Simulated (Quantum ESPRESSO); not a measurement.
# CrO2: valence-band photoemission, part 8 of 22

Aim: the valence spectrum of CrO2 from He I to hard X-rays, and which orbitals make each feature.

Quantum ESPRESSO 7.5; DFT, LDA, plane waves, ultrasoft GBRV pseudopotentials, scalar-relativistic (the session's first sound run).

So far. Step 4 (Projected DOS and spectra): At the Fermi level the DOS is 1.79 states/eV a cell, and on the broadened curves Cr 3d holds 67 % of the total there. Step 5 (The base run: bands): Of the bands kept, 3 cross the Fermi level on this path, both spins counted.

### 9. With a Hubbard U: bands

Level of this step: DFT, LDA+U, plane waves, ultrasoft GBRV pseudopotentials, scalar-relativistic (Quantum ESPRESSO).

The bands are solved at chosen points on the fixed potential.

Input file bands.in:

```
&control
  calculation = 'bands'
  prefix = 'pes'
  outdir = './tmp'
  pseudo_dir = './pp'
  verbosity = 'high'
/
&system
  ibrav = 0
  nat = 6
  ntyp = 2
  ecutwfc = 40.0
  ecutrho = 200.0
  occupations = 'smearing'
  nbnd = 44
  smearing = 'fd'
  degauss = 0.00147
  nspin = 2
  starting_magnetization(1) = 0.214
/
&electrons
  conv_thr = 3.6e-08
  mixing_beta = 0.3
  electron_maxstep = 120
  diago_full_acc = .true.
/
ATOMIC_SPECIES
Cr 51.9961 cr_lda_v1.5.uspp.F.UPF
O 15.9990 o_lda_v1.2.uspp.F.UPF
CELL_PARAMETERS angstrom
 4.421000000 0.000000000 0.000000000
 0.000000000 4.421000000 0.000000000
 0.000000000 0.000000000 2.917000000
ATOMIC_POSITIONS crystal
Cr 0.500000000 0.500000000 0.500000000
Cr 0.000000000 0.000000000 0.000000000
O 0.801000000 0.199000000 0.500000000
O 0.699000000 0.699000000 0.000000000
O 0.199000000 0.801000000 0.500000000
O 0.301000000 0.301000000 0.000000000
K_POINTS crystal
93
 0.00000000 0.00000000 0.00000000 1
 0.00000000 0.05000000 0.00000000 1
 0.00000000 0.10000000 0.00000000 1
 0.00000000 0.15000000 0.00000000 1
 0.00000000 0.20000000 0.00000000 1
 0.00000000 0.25000000 0.00000000 1
 ! [... 85 more points ...]
 0.50000000 0.50000000 0.45000000 1
 0.50000000 0.50000000 0.50000000 1
HUBBARD (ortho-atomic)
U Cr-3d 3.7
```

Run with:

```sh
$ OMP_NUM_THREADS=1 mpirun -n 4 pw.x -nk 4 -in bands.in > bands.out
```

Log:

```text
[banner, memory and clock lines left out]
Program PWSCF v.7.5 starts

          URL

     Atomic positions and unit cell read from directory:
     ./tmp/pes.save/

     Message from routine setup:
     using ibrav=0 with symmetry is DISCOURAGED, use correct ibrav instead

     G-vector sticks info

     bravais-lattice index     =            0
     lattice parameter (alat)  =       8.3545  a.u.
     unit-cell volume          =     384.7460 (a.u.)^3
     number of atoms/cell      =            6
     number of atomic types    =            2
     number of electrons       =        52.00
     number of Kohn-Sham states=           44
     kinetic-energy cutoff     =      40.0000  Ry
     charge density cutoff     =     200.0000  Ry
     Exchange-correlation= SLA  PZ   NOGX NOGC
                           (   1   1   0   0   0   0   0)
     Hubbard projectors: ortho-atomic
     Hubbard parameters of DFT+U (Dudarev formulation) in eV:
     U(Cr-3d) =  3.7000

     Internal variables: lda_plus_u =T, lda_plus_u_kind = 0

     Internal variables: orbital_resolved =F, hub_pot_fix =F, apply_U = F

     celldm(1)=   8.354479  celldm(2)=   0.000000  celldm(3)=   0.000000
     celldm(4)=   0.000000  celldm(5)=   0.000000  celldm(6)=   0.000000

     crystal axes: (cart. coord. in units of alat)
               a(1) = (   1.000000   0.000000   0.000000 )
               a(2) = (   0.000000   1.000000   0.000000 )
               a(3) = (   0.000000   0.000000   0.659805 )

     reciprocal axes: (cart. coord. in units 2 pi/alat)
               b(1) = (  1.000000  0.000000  0.000000 )
               b(2) = (  0.000000  1.000000  0.000000 )
               b(3) = (  0.000000  0.000000  1.515598 )

     PseudoPot. # 1 for Cr read from file:
     ./pp/cr_lda_v1.5.uspp.F.UPF
     Pseudo is Ultrasoft + core correction, Zval = 14.0
     Generated by new atomic code, or converted to UPF format
     Using radial grid of  857 points,  6 beta functions with:
                l(1) =   0
                l(2) =   0
                l(3) =   1
                l(4) =   1
                l(5) =   2
                l(6) =   2
     Q(r) pseudized with  8 coefficients,  rinner =    0.950   0.950   0.950
                                                       0.950   0.950

     PseudoPot. # 2 for O  read from file:
     ./pp/o_lda_v1.2.uspp.F.UPF
     Pseudo is Ultrasoft + core correction, Zval =  6.0
     Generated by new atomic code, or converted to UPF format
     Using radial grid of  737 points,  5 beta functions with:
                l(1) =   0
                l(2) =   0
                l(3) =   1
                l(4) =   1
                l(5) =   2
     Q(r) pseudized with  8 coefficients,  rinner =    0.900   0.900   0.900
                                                       0.900   0.900

     atomic species   valence    mass     pseudopotential
     Cr               14.00    51.99610     Cr( 1.00)
     O                 6.00    15.99900     O ( 1.00)

     Starting magnetic structure
     atomic species   magnetization
     Cr              0.214
     O               0.000

     16 Sym. Ops., with inversion, found ( 8 have fractional translation)

                                    s                        frac. trans.

      isym =  1     identity

 cryst.   s( 1) = (     1          0          0      )
                  (     0          1          0      )
                  (     0          0          1      )

 cart.    s( 1) = (  1.0000000  0.0000000  0.0000000 )
                  (  0.0000000  1.0000000  0.0000000 )
                  (  0.0000000  0.0000000  1.0000000 )

      isym =  2     180 deg rotation - cart. axis [0,0,1]

 cryst.   s( 2) = (    -1          0          0      )
                  (     0         -1          0      )
                  (     0          0          1      )

 cart.    s( 2) = ( -1.0000000  0.0000000  0.0000000 )
                  (  0.0000000 -1.0000000  0.0000000 )
                  (  0.0000000  0.0000000  1.0000000 )

      isym =  3     180 deg rotation - cart. axis [0,1,0]

 cryst.   s( 3) = (    -1          0          0      )    f =(  0.5000000 )
                  (     0          1          0      )       (  0.5000000 )
                  (     0          0         -1      )       (  0.5000000 )

 cart.    s( 3) = ( -1.0000000  0.0000000  0.0000000 )    f =(  0.5000000 )
                  (  0.0000000  1.0000000  0.0000000 )       (  0.5000000 )
                  (  0.0000000  0.0000000 -1.0000000 )       (  0.3299027 )

      isym =  4     180 deg rotation - cart. axis [1,0,0]

 cryst.   s( 4) = (     1          0          0      )    f =(  0.5000000 )
                  (     0         -1          0      )       (  0.5000000 )
                  (     0          0         -1      )       (  0.5000000 )

 cart.    s( 4) = (  1.0000000  0.0000000  0.0000000 )    f =(  0.5000000 )
                  (  0.0000000 -1.0000000  0.0000000 )       (  0.5000000 )
                  (  0.0000000  0.0000000 -1.0000000 )       (  0.3299027 )

      isym =  5     180 deg rotation - cart. axis [1,1,0]

 cryst.   s( 5) = (     0          1          0      )
                  (     1          0          0      )
                  (     0          0         -1      )

 cart.    s( 5) = (  0.0000000  1.0000000  0.0000000 )
                  (  1.0000000  0.0000000  0.0000000 )
                  (  0.0000000  0.0000000 -1.0000000 )

      isym =  6     180 deg rotation - cart. axis [1,-1,0]

 cryst.   s( 6) = (     0         -1          0      )
                  (    -1          0          0      )
                  (     0          0         -1      )

 cart.    s( 6) = (  0.0000000 -1.0000000  0.0000000 )
                  ( -1.0000000  0.0000000  0.0000000 )
                  (  0.0000000  0.0000000 -1.0000000 )

      isym =  7      90 deg rotation - cart. axis [0,0,-1]

 cryst.   s( 7) = (     0         -1          0      )    f =(  0.5000000 )
                  (     1          0          0      )       (  0.5000000 )
                  (     0          0          1      )       (  0.5000000 )

 cart.    s( 7) = (  0.0000000  1.0000000  0.0000000 )    f =(  0.5000000 )
                  ( -1.0000000  0.0000000  0.0000000 )       (  0.5000000 )
                  (  0.0000000  0.0000000  1.0000000 )       (  0.3299027 )

      isym =  8      90 deg rotation - cart. axis [0,0,1]

 cryst.   s( 8) = (     0          1          0      )    f =(  0.5000000 )
                  (    -1          0          0      )       (  0.5000000 )
                  (     0          0          1      )       (  0.5000000 )

 cart.    s( 8) = (  0.0000000 -1.0000000  0.0000000 )    f =(  0.5000000 )
[...]
-0.707  0.000 -0.000  0.707 -0.000
      -0.707  0.000 -0.000 -0.707  0.000
       0.000  0.000 -1.000 -0.000 -0.000
       0.000  0.835  0.000  0.000  0.551
     occupation matrix ns (before diag.):
       0.810 -0.000 -0.000  0.000 -0.264
      -0.000  0.633 -0.251  0.000  0.000
      -0.000 -0.251  0.633  0.000  0.000
       0.000  0.000  0.000  0.610 -0.000
      -0.264  0.000  0.000 -0.000  0.584
     SPIN  2
     eigenvalues:
       0.069  0.098  0.114  0.255  0.261
     eigenvectors (columns):
      -0.847 -0.000 -0.000  0.000  0.531
      -0.000 -0.707  0.000 -0.707  0.000
      -0.000  0.707  0.000 -0.707  0.000
       0.000 -0.000 -1.000 -0.000 -0.000
[...]
occupation matrix ns (before diag.):
[...]
------------------------ ATOM    2 ------------------------
     Tr[ns(  2)] (up, down, total) =   3.27096  0.79694  4.06790
     Atomic magnetic moment for atom   2 =   2.47402
     SPIN  1
     eigenvalues:
[...]
eigenvectors (columns):
[...]
occupation matrix ns (before diag.):
[...]
SPIN  2
     eigenvalues:
[...]
eigenvectors (columns):
[...]
-0.000 -0.707  0.000 -0.707  0.000
       0.000  0.000  1.000 -0.000 -0.000
       0.531  0.000  0.000  0.000  0.847
     occupation matrix ns (before diag.):
       0.123 -0.000 -0.000  0.000 -0.086
      -0.000  0.177 -0.079  0.000  0.000
      -0.000 -0.079  0.177  0.000  0.000
       0.000  0.000  0.000  0.114 -0.000
      -0.086  0.000  0.000 -0.000  0.207

     Number of occupied Hubbard levels =    8.1358

     Atomic wfc used for Hubbard projectors are orthogonalized

     Starting wfcs are   36 randomized atomic wfcs +    8 random wfcs

     Band Structure Calculation
     Davidson diagonalization with overlap

     Computing kpt #:     1  of    47 on this pool

     Computing kpt #:     2  of    47 on this pool

     Computing kpt #:     3  of    47 on this pool

     Computing kpt #:     4  of    47 on this pool

     Computing kpt #:     5  of    47 on this pool

     Computing kpt #:     6  of    47 on this pool

     Computing kpt #:     7  of    47 on this pool

     Computing kpt #:     8  of    47 on this pool

     Computing kpt #:     9  of    47 on this pool

     Computing kpt #:    10  of    47 on this pool

     Computing kpt #:    11  of    47 on this pool

     Computing kpt #:    12  of    47 on this pool

     Computing kpt #:    13  of    47 on this pool

     Computing kpt #:    14  of    47 on this pool

     Computing kpt #:    15  of    47 on this pool

     Computing kpt #:    16  of    47 on this pool

[...]
c_bands:  1 eigenvalues not converged

[...]
Computing kpt #:    40  of    47 on this pool

     Computing kpt #:    41  of    47 on this pool

     Computing kpt #:    42  of    47 on this pool

     Computing kpt #:    43  of    47 on this pool

     Computing kpt #:    44  of    47 on this pool

     Computing kpt #:    45  of    47 on this pool

     Computing kpt #:    46  of    47 on this pool

     Computing kpt #:    47  of    47 on this pool

     ethr =  6.92E-11,  avg # of iterations = 25.3

     End of band structure calculation

 ------ SPIN UP ------------

          k = 0.0000 0.0000 0.0000 (  1663 PWs)   bands (ev):

   -62.6679 -62.6622 -34.4063 -34.4063 -34.3177 -34.3177 -34.1400 -34.1240
    -8.9741  -7.0937  -6.6745  -6.6745   2.3611   3.2585   3.7265   5.0952
     5.0952   6.6416   6.6416   7.0851   7.3570   7.9275   7.9683   7.9683
     8.5747   8.9405   9.3851   9.3851   9.9958  11.2706  11.5949  14.1238
    14.1238  15.1690  17.8302  20.9775  20.9775  23.8493  24.7969  25.2702
    27.6962  29.1529  29.1529  29.1866

          k = 0.0000 0.0500 0.0000 (  1647 PWs)   bands (ev):

   -62.6679 -62.6623 -34.4061 -34.4061 -34.3179 -34.3179 -34.1399 -34.1240
    -8.9636  -7.1000  -6.6838  -6.6760   2.3809   3.2659   3.7448   5.0984
     5.1013   6.5939   6.6241   7.0503   7.3846   7.9255   7.9389   8.0118
     8.5436   8.9746   9.3613   9.3972   9.9855  11.2603  11.6391  14.1156
    14.1186  15.1558  17.8668  20.9837  20.9952  23.8468  24.7905  25.2825
    27.6842  29.1331  29.1692  29.2123

          k = 0.0000 0.1000 0.0000 (  1637 PWs)   bands (ev):

   -62.6678 -62.6624 -34.4057 -34.4056 -34.3184 -34.3184 -34.1396 -34.1243
    -8.9325  -7.1208  -6.7090  -6.6805   2.4384   3.2875   3.8002   5.1077
     5.1192   6.4744   6.5732   6.9632   7.4398   7.8136   7.9714   8.1251
     8.4594   9.0600   9.2977   9.4304   9.9565  11.2291  11.7647  14.0917
    14.1033  15.1162  17.9738  20.9992  21.0485  23.8363  24.7744  25.3181
    27.6469  29.0772  29.2099  29.2817

          k = 0.0000 0.1500 0.0000 (  1637 PWs)   bands (ev):

   -62.6676 -62.6625 -34.4050 -34.4049 -34.3193 -34.3192 -34.1391 -34.1248
[...]
27.5908  28.9961  29.2481  29.3962

          k = 0.0000 0.2000 0.0000 (  1643 PWs)   bands (ev):

[...]
27.5243  28.9066  29.2333  29.5546

          k = 0.0000 0.2500 0.0000 (  1637 PWs)   bands (ev):

[...]
27.4575  28.8296  29.1021  29.7553

          k = 0.0000 0.3000 0.0000 (  1651 PWs)   bands (ev):

[...]
27.3993  28.7886  28.8305  29.9957

          k = 0.0000 0.3500 0.0000 (  1655 PWs)   bands (ev):

[...]
27.3609  28.4674  28.8060  30.2721

          k = 0.0000 0.4000 0.0000 (  1655 PWs)   bands (ev):

[...]
27.3552  28.0908  28.8997  30.1053

          k = 0.0000 0.4500 0.0000 (  1656 PWs)   bands (ev):

[...]
27.4034  27.7661  29.0788  29.6900

          k = 0.0000 0.5000 0.0000 (  1660 PWs)   bands (ev):

[...]
27.5338  27.5338  29.3442  29.3442

          k = 0.0500 0.5000 0.0000 (  1650 PWs)   bands (ev):

[...]
27.5292  27.5292  29.3808  29.3808

          k = 0.1000 0.5000 0.0000 (  1658 PWs)   bands (ev):

[...]
27.5148  27.5148  29.4792  29.4792

          k = 0.1500 0.5000 0.0000 (  1648 PWs)   bands (ev):

[...]
27.4923  27.4923  29.6089  29.6089

          k = 0.2000 0.5000 0.0000 (  1654 PWs)   bands (ev):

[...]
27.4650  27.4650  29.7260  29.7260

          k = 0.2500 0.5000 0.0000 (  1658 PWs)   bands (ev):

[...]
27.4395  27.4395  29.7806  29.7806

[...]
k = 0.0000 0.0000 0.7578 (  1644 PWs)   bands (ev):

[...]
26.5681  26.5681  27.1553  27.1553

          k = 0.0000 0.0500 0.7578 (  1636 PWs)   bands (ev):

[...]
26.5563  26.5563  27.1647  27.1647

          k = 0.0000 0.1000 0.7578 (  1632 PWs)   bands (ev):

[...]
26.5327  26.5327  27.1683  27.1683

          k = 0.0000 0.1500 0.7578 (  1638 PWs)   bands (ev):

[...]
26.5165  26.5165  27.1260  27.1260

          k = 0.0000 0.2000 0.7578 (  1646 PWs)   bands (ev):

[...]
26.5161  26.5161  27.0273  27.0273

          k = 0.0000 0.2500 0.7578 (  1638 PWs)   bands (ev):

[...]
26.5328  26.5328  26.8928  26.8928

          k = 0.0000 0.3000 0.7578 (  1646 PWs)   bands (ev):

[...]
5.5332   5.5332   6.3236   6.3236   7.1227   7.1227   7.2625   7.2625
     8.2612   8.2612   9.3932   9.3932  10.8404  10.8404  12.2397  12.2397
    14.4052  14.4052  22.3112  22.3112  24.3689  24.3689  25.6679  25.6679
    26.5630  26.5630  26.7517  26.7517

          k = 0.0000 0.3500 0.7578 (  1642 PWs)   bands (ev):

   -62.6514 -62.6514 -34.3895 -34.3895 -34.3039 -34.3039 -34.2862 -34.2862
    -7.2590  -7.2590  -6.9217  -6.9217   3.4026   3.4026   4.7031   4.7031
     5.5515   5.5515   6.3588   6.3588   7.0125   7.0125   7.4771   7.4771
     8.2743   8.2743   9.1920   9.1920  10.8771  10.8771  12.1629  12.1629
    14.5577  14.5577  22.3113  22.3113  24.2096  24.2096  25.8255  25.8255
    26.5952  26.5952  26.6427  26.6427

[... further rows ...]
```

The job ended after 36 s (4 MPI ranks of Arm Neoverse V1, shared host; 2.4 min of CPU time).

The electronic bands at the labelled points (eV, zero at the Fermi level; # counts the bands kept):

```csv
point,up #15,up #16,up #17,up #18,down #9,down #10,down #11,down #12
Γ,-0.63,-0.63,-0.02,1.25,-1.30,-1.02,-1.02,-0.57
halfway,-0.65,-0.51,-0.13,1.00,-1.98,-1.68,-1.38,-0.83
X,-0.66,-0.66,0.41,0.41,-2.38,-2.38,-1.37,-1.37
halfway,-1.07,-1.07,0.86,0.86,-2.26,-2.26,-1.72,-1.72
M,-1.62,-1.62,1.12,1.12,-2.14,-2.14,-1.87,-1.87
halfway,-0.75,-0.56,0.40,1.06,-2.43,-1.83,-1.62,-1.07
Γ,-0.63,-0.63,-0.02,1.25,-1.30,-1.02,-1.02,-0.57
halfway,-0.45,0.12,0.12,0.93,-2.72,-1.93,-1.93,-1.23
Z,0.14,0.14,0.54,0.54,-3.17,-3.17,-2.16,-2.16
halfway,-0.44,-0.44,0.78,0.78,-2.54,-2.54,-2.24,-2.24
R,-1.33,-1.33,0.91,0.91,-2.57,-2.57,-1.73,-1.73
halfway,-0.94,-0.94,0.63,0.63,-2.19,-2.19,-1.50,-1.50
A,-0.22,-0.22,0.02,0.02,-1.95,-1.95,-1.23,-1.23
halfway,-0.87,0.06,0.14,0.92,-2.58,-2.08,-2.03,-1.89
Z,0.14,0.14,0.54,0.54,-3.17,-3.17,-2.16,-2.16
jump to X,-0.66,-0.66,0.41,0.41,-2.38,-2.38,-1.37,-1.37
halfway,-0.52,-0.52,0.45,0.45,-2.53,-2.53,-1.44,-1.44
R,-1.33,-1.33,0.91,0.91,-2.57,-2.57,-1.73,-1.73
jump to M,-1.62,-1.62,1.12,1.12,-2.14,-2.14,-1.87,-1.87
halfway,-0.89,-0.89,0.65,0.65,-2.33,-2.33,-2.08,-2.08
A,-0.22,-0.22,0.02,0.02,-1.95,-1.95,-1.23,-1.23
```

Of the bands kept, 3 cross the Fermi level on this path, both spins counted.

(Part 8 of 22 ends here.)

[Logs are printed without paths, hosts, clocks, repeated set-up lines and the standing remarks that a program may print on its own settings, such as how far it seeks lower states.]

[Hosts, paths, dates, database ids (printed as entryN), source tags and the programs' standing remarks are cut or masked in the printed files.]

[Maps of the electrostatic potential energy from the unnamed code leave out the sawtooth potential of an applied field or a dipole correction, so their vacuum need not be flat; work functions include it.]

[Peak lists hold at most the 14 tallest peaks of each spectrum; further lines can be left out.]
